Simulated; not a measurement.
## Wurtzite SiC, supercell: localised basis and plane waves in one script

Are support functions accurate enough here, and are they any cheaper at this size?

Method: Kohn-Sham DFT, PBE, PAW set soft_1, plane waves and support functions.

## (1) Starting point

The cell holds 128 atoms: 64 Si and 64 C. Its edges and angles: a = 12.304 Å, b = 12.304 Å, c = 10.096 Å, α = 90.0°, β = 90.0°, γ = 120.0°. Wurtzite SiC (a = 3.076 A, c = 5.048 A), 4 x 4 x 2 conventional cells; every coordinate displaced by a Gaussian of 0.08 A.

## (2) Running it

ASE makes the structure inside the script; the seeds are typed, so the same atoms come back each time. The cell is 10.0 Å or more across in its periodic directions, and the Γ point alone is taken as a first sampling. Occupations are fixed because a gap is expected. The PAW files are read from a folder beside the script (unnamed code's set soft_1), and the density starts from superposed atoms. No cutoff is typed, so the potentials' recommended one is used (420 eV). Plane waves come first and serve as the reference; failures are caught so that the loop goes on.

Contents of basis_test.py:

```python
import time
import warnings
import numpy as np
from ase.build import bulk
import dft as az

warnings.simplefilter("ignore", az.DeckWarning)
u = bulk('SiC', 'wurtzite', a=3.076, c=5.048, u=0.375)
atoms = u.repeat([4, 4, 2])
atoms.rattle(0.08, seed=60200)
atoms.wrap()
print(atoms.get_chemical_formula(), "-", len(atoms), "atoms; cell", atoms.cell.cellpar().round(3))

base = (
    az.Crystal.from_ase(atoms)
    .calculation()
    .functional("pbe")
    .pseudopotentials("paw", paw={"folder": "./paw"}, xc_functional="pbe")
    .kpoints(1, 1, 1)
    .occupations("fixed")
    .forces()
    .band_table()
)
runs = {'plane waves': base}
for level in ['low', 'medium', 'high']:
    runs[level] = base.eigensolver('support_functions', accuracy=level)

def gap_of(report):
    e = np.concatenate(report["eigenvalues_ev"]); f = np.concatenate(report["occupations"])
    f = f / f.max()  # a half-filled level counts on both sides, so the gap is then zero
    return e[f > 0.3].max(), e[f < 0.7].min()

rows = []
for name, calc in runs.items():
    start = time.time()
    try:
        r = calc.run(threads=4).report
    except az.DftError as error:
        print(name, 'failed:', str(error)[:110])
        continue
    homo, lumo = gap_of(r)
    rows.append((name, r['free_energy_ev'] / len(atoms), np.array(r['forces_ev_ang']), max(lumo - homo, 0), np.nan, r['n_iterations'], time.time() - start))
    print(name, f"F = {r['free_energy_ev']:.4f} eV, {r['n_iterations']} iterations, {time.time() - start:.0f} s", flush=True)

ref = rows[0]
scale = np.sqrt(np.mean(ref[2] ** 2))
print(f"r.m.s. force of the reference: {scale:.3f} eV/A")
print("       basis  dE (meV/atom)  dF rms (meV/A)  dF (%)  gap (eV)  iter  time (s)")
for name, e, f, gap, p, n, t in rows:
    df = np.sqrt(np.mean((f - ref[2]) ** 2))
    print(f"{str(name):>12s} {1000 * (e - ref[1]):14.2f} {1000 * df:15.2f} {100 * df / scale:7.2f} {gap:9.3f} {n:5d} {t:9.1f}")
```

Command:

```bash
> python basis_test.py
```

The program printed:

```text
C64Si64 - 128 atoms; cell [ 12.304  12.304  10.096  90.     90.    120.   ]
plane waves F = -56739.4933 eV, 10 iterations, 25 s
low F = -56739.6996 eV, 9 iterations, 108 s
medium F = -56739.6996 eV, 10 iterations, 107 s
high F = -56739.6855 eV, 12 iterations, 376 s
r.m.s. force of the reference: 2.790 eV/A
       basis  dE (meV/atom)  dF rms (meV/A)  dF (%)  gap (eV)  iter  time (s)
 plane waves           0.00            0.00    0.00     1.777    10      24.8
         low          -1.61            0.75    0.03     1.777     9     108.3
      medium          -1.61            0.73    0.03     1.777    10     107.1
        high          -1.50            1.06    0.04     1.777    12     376.5
```

Wall time 10 min (4 threads of Arm Neoverse V1, shared host); peak memory 6.3 GiB; 40 min of CPU time.

## (3) What came out

| Quantity | Value |
| --- | --- |
| reference run | plane waves, 25 s |
| r.m.s. force component of the reference | 2.79 eV/Å |
| largest r.m.s. force difference | 1.06 meV/Å (high) |
| smallest r.m.s. force difference | 0.731 meV/Å (medium) |
| energy differences | -1.61 to -1.50 meV/atom |

**Reading.** The cheapest setting whose forces lie within 1 % of the reference is medium, at 4.3 times the reference's time. The cell is far from relaxed, so 1 % of its forces is a lenient mark. At 128 atoms, on a shared host, the support-function runs take 4.3 to 15 times as long as plane waves; they are meant for larger cells, which this script doesn't test, and these runs keep the full density matrix. Where the grid is fine enough, totals of the two bases differ a little, through their grids or the reference's own cutoff, so differences of energy should be taken within one basis. The k-sampling is coarse for a crystal this narrow and wasn't tested: gaps can be off by tenths of an eV or more and small forces by their own size; differences on the same mesh are the more reliable part, a hybrid's apart. Notices that the program raised in these runs, those on memory apart (the script silences some of them): band table not solved further and symmetry auto disabled.

[Logs are printed without paths, hosts, clocks, repeated set-up lines and the standing remarks that a program may print on its own settings, such as how far it seeks lower states.]

[Hosts, paths, dates, database ids (printed as entryN), source tags and the programs' standing remarks are cut or masked in the printed files.]

[Scripts of this kind were picked in part by their result: those with far moves, changed bonds, near-zero gaps or large misses at database cells are mostly left out.]
